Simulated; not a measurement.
# One crystal, many levels of theory: Si2MoN4 (MoSi2N4 type monolayer)

Which level of theory is worth its cost for the gap of Si2MoN4 (MoSi2N4 type monolayer)?

Program: an electronic-structure code. Level of theory: density functionals, hybrids and G0W0, plane waves, PAW. Results are calculated unless marked as measured.

Most raw output is cut from this account.

## Step 1: Starting point

The cell holds 7 atoms: 1 Mo, 4 N and 2 Si. Cell: a = 2.878 Å, b = 2.878 Å, c = 37.100 Å, α = 90.0°, β = 90.0°, γ = 120.0°. It derives from Mo1N4Si2. Vacuum lies along c.

The structure was relaxed with PBEsol-D3(BJ). At the settings of the band run the largest force is still 0.09 eV/Å. The runs that relaxed it are not among those shown. The Coulomb interaction is cut off across the vacuum.

## Step 2: PBEsol on the 9×9×1 mesh

Levels along a band path, at the cheap level, show where the edges lie and whether the meshes to come will hold them.

This step: DFT, PBEsol, plane waves, PAW; PAW set soft_1.

Contents of input.yaml:

```yaml
crystal:
  lattice:
    - [2.8780340229, 0.0, 0.0]
    - [-1.4390170115, 2.4924505768, 0.0]
    - [0.0, 0.0, 37.1]
  atoms:
    - { symbol: Mo, position: [0.0, 0.0, 0.5] }
    - { symbol: "N", position: [0.3333333333, 0.6666666667, 0.5332612056] }
    - { symbol: "N", position: [0.3333333333, 0.6666666667, 0.4667387944] }
    - { symbol: Si, position: [0.3333333333, 0.6666666667, 0.5800318078] }
    - { symbol: Si, position: [0.3333333333, 0.6666666667, 0.4199681922] }
    - { symbol: "N", position: [0.6666666667, 0.3333333333, 0.593824925] }
    - { symbol: "N", position: [0.6666666667, 0.3333333333, 0.406175075] }
  periodic: [true, true, false]
kpoints:
  mp_grid: { grid: [9, 9, 1] }
  band_path:
    path:
      - [0, 0, 0]
      - [0.5, 0, 0]
      - [0.3333333333333, 0.3333333333333, 0]
      - [0, 0, 0]
    npoints: 10
hamiltonian:
  xc: pbesol
  pseudopotentials: { kind: paw, paw: { folder: soft_1 }, xc_functional: pbe }
scf:
  occupations: { method: fermi_dirac, width: 0.02 }
  n_extra_bands: 6
output:
  eigenvalues: true
  forces: true
  stress: true
  write_density: true
  write_potential: true
  elf: true
  volumetric_format: npy
```

Command:

```console
dft run input.yaml --threads 2 --pin off --max-ram 92160MiB --backend cuda --events-out ev --progress --plain --runs-dir out --devices 1 --max-vram 13GiB
```

Elapsed: 7 s, on 1 × NVIDIA H100 80GB HBM3 (shared by 6 runs) with 2 threads of AMD EPYC 7R13 (Zen 3), shared host; peak memory 0.99 GiB.

Numbers from this step:

```yaml
filled_bands: 21
gap: 1.779 eV
valence_top_at: Γ
conduction_bottom_at: K
least_direct_gap: 2.145 eV
cell_height: 37.1 Å
thickness_between_outer_atoms: 6.962 Å
ionisation_potential_top_face: 5.414 eV
electron_affinity_top_face: 3.635 eV
```

The gap is indirect, with the least direct gap 0.37 eV higher.

## Step 3: PBEsol+SOC on the 9×9×1 mesh

The many-body steps leave out spin-orbit coupling, so its effect is taken from a two-component run, with twice the bands.

This step: DFT, PBEsol with spin-orbit coupling, plane waves, PAW; PAW set soft_1.

Changes to input.yaml since step 2:

```diff
@@ -17,14 +17,13 @@
   band_path:
-    path:
-      - [0, 0, 0]
-      - [0.5, 0, 0]
-      - [0.3333333333333, 0.3333333333333, 0]
-      - [0, 0, 0]
-    npoints: 10
+    path: [[0.0, 0.0, 0.0], [0.5, 0.0, 0.0], [0.3333333333, 0.3333333333, 0.0]]
+    npoints: 1
 hamiltonian:
   xc: pbesol
-  pseudopotentials: { kind: paw, paw: { folder: soft_1 }, xc_functional: pbe }
+  pseudopotentials: { kind: paw_fr, paw: { folder: soft_1 }, xc_functional: pbe }
 scf:
-  occupations: { method: fermi_dirac, width: 0.02 }
-  n_extra_bands: 6
+  occupations: { method: fixed }
+  n_extra_bands: 12
+magnetization:
+  noncollinear: true
+  spin_orbit: true
 output:
@@ -33,5 +32 @@
   stress: true
-  write_density: true
-  write_potential: true
-  elf: true
-  volumetric_format: npy
```

It took 9.8 s on 1 × NVIDIA H100 80GB HBM3 (shared by 6 runs) with 2 threads; peak memory 1 GiB; 14 s of CPU time.

Numbers from this step:

| Item | Value |
| --- | --- |
| gap | 1.776 eV |
| valence top at | Γ |
| conduction bottom at | K |
| least direct gap | 2.078 eV |
| cell height | 37.1 Å |
| thickness between outer atoms | 6.962 Å |
| ionisation potential (top face) | 5.414 eV |
| electron affinity (top face) | 3.637 eV |

The gap is that of PBEsol.

## Step 4: HSE06 on the 9×9×1 mesh

The screened hybrid is the usual rung above semilocal functionals: a quarter of exact exchange, cut off beyond a few ångström.

This step: DFT, HSE06, plane waves, PAW; PAW set soft_1.

Changes to input.yaml since step 3:

```diff
@@ -20,13 +20,8 @@
 hamiltonian:
-  xc: pbesol
-  pseudopotentials: { kind: paw_fr, paw: { folder: soft_1 }, xc_functional: pbe }
+  xc: hse06
+  pseudopotentials: { kind: paw, paw: { folder: soft_1 } }
 scf:
   occupations: { method: fixed }
-  n_extra_bands: 12
-magnetization:
-  noncollinear: true
-  spin_orbit: true
+  n_extra_bands: 6
 output:
   eigenvalues: true
-  forces: true
-  stress: true
```

The job ended after 28 s (1 × NVIDIA H100 80GB HBM3 (shared by 6 runs) with 2 threads; peak memory 1.8 GiB).

This step gave:

```
gap                             : 2.344 eV
valence top at                  : Γ
conduction bottom at            : K
least direct gap                : 2.637 eV
ionisation potential (top face) : 5.936 eV
electron affinity (top face)    : 3.591 eV
```

The gap stands +0.57 eV against PBEsol.

## Step 5: G0W0@PBEsol, 9×9×1 mesh, 316 empty bands, screening to 65 eV, PAW set soft_1 files

Now the one-shot GW correction: screening in the RPA, then the self-energy of the levels asked for. This step takes PAW set soft_1 files.

This step: G0W0 on PBEsol, plane waves, PAW; PAW set soft_1.

Changes to input.yaml since step 4:

```diff
@@ -16,12 +16,13 @@
   mp_grid: { grid: [9, 9, 1] }
-  band_path:
-    path: [[0.0, 0.0, 0.0], [0.5, 0.0, 0.0], [0.3333333333, 0.3333333333, 0.0]]
-    npoints: 1
 hamiltonian:
-  xc: hse06
-  pseudopotentials: { kind: paw, paw: { folder: soft_1 } }
+  xc: pbesol
+  pseudopotentials: { kind: paw, paw: { folder: soft_1 }, xc_functional: pbe }
 scf:
   occupations: { method: fixed }
-  n_extra_bands: 6
-output:
-  eigenvalues: true
+  convergence: { dr2_threshold: 1.0e-10 }
+gw:
+  n_empty_bands: 316
+  ecut_chi: 65.0
+  qp_bands: [v2, c2]
+  qp_kpoints: band_edges
+  screening: { model: contour_deformation }
```

The job ended after 60 s (1 × NVIDIA H100 80GB HBM3 (shared by 6 runs) with 2 threads; peak memory 1.7 GiB; 100 s of CPU time).

Numbers from this step:

```
bands summed                                 : 337
plane waves in the screening matrix          : 283
G0W0 gap on the mesh                         : 2.697 eV
k of the valence top                         : 0, 0, 0
k of the conduction bottom                   : 0.3333, 0.3333, 0
starting gap on the mesh                     : 1.779 eV
least direct G0W0 gap on the computed points : 3.001 eV
```

The gap on the mesh goes from 1.78 eV to 2.70 eV, a correction of +0.92 eV. Between the two edge states, bare exchange in place of the xc potential would open the gap by 5.34 eV, and correlation takes back 4.42 eV.

## Step 6: The ladder

Times are wall times on 1 × NVIDIA H100 80GB HBM3 (shared by 6 runs) with 2 threads of AMD EPYC 7R13 (Zen 3), shared host, good to a factor of about two. G0W0 rows are gaps on the mesh, lowered by the amount that the mesh misses the start's edges, a rough step that assumes the same correction there, and left as they are where G0W0 moved an edge. Each GW time includes its own self-consistent start, and the row with a band path holds that path's cost.

| level | mesh | empty bands, cutoff | gap (eV) | least direct gap (eV) | time |
| --- | --- | --- | --- | --- | --- |
| PBEsol | 9×9×1 | - | 1.78 | 2.14 | 7 s |
| PBEsol+SOC | 9×9×1 | - | 1.78 | 2.08 | 9.8 s |
| HSE06 | 9×9×1 | - | 2.34 | 2.64 | 28 s |
| G0W0@PBEsol | 9×9×1 | 316, 65 eV | 2.70 | - | 60 s |

## Step 7: Summary of results

- PBEsol: 1.78 eV
- PBEsol+SOC: 1.78 eV
- HSE06: 2.34 eV
- G0W0@PBEsol: 2.70 eV (337 bands)
- how G0W0 is read: gap on the mesh, lowered by the amount that the mesh misses the start's edges, a rough step that assumes the same correction there
- known limits: not at the basis limit; coarse mesh for a sheet; no spin-orbit coupling

No functional comes within 0.25 eV of G0W0@PBEsol. Of the functionals, HSE06 lies nearest G0W0@PBEsol (−0.35 eV), at 0.46 times its time. Spin-orbit coupling changes the PBEsol gap by −0.003 eV; only rows marked SOC hold it. Bands and cutoff are finite, so the gap is not at the basis limit. The miss can reach some tenths of an eV and take either sign; the mesh is an error of its own. The mesh in the plane is coarse for a sheet; gap and any exciton binding can still move on denser ones.

[Paths, hosts, dates, memory and timing lines, banners, echoed tables and standing remarks are left out of the program output.]

[Logs are printed without paths, hosts, clocks, repeated set-up lines and the standing remarks that a program may print on its own settings, such as how far it seeks lower states.]

[Runs of the session that timed out or met a known fault of the program may be left out.]

[Cells called generated may have been cut or substituted from an entry of the Crystallography Open Database or the Materials Project.]

[Hosts, paths, dates, database ids (printed as entryN), source tags and the programs' standing remarks are cut or masked in the printed files.]
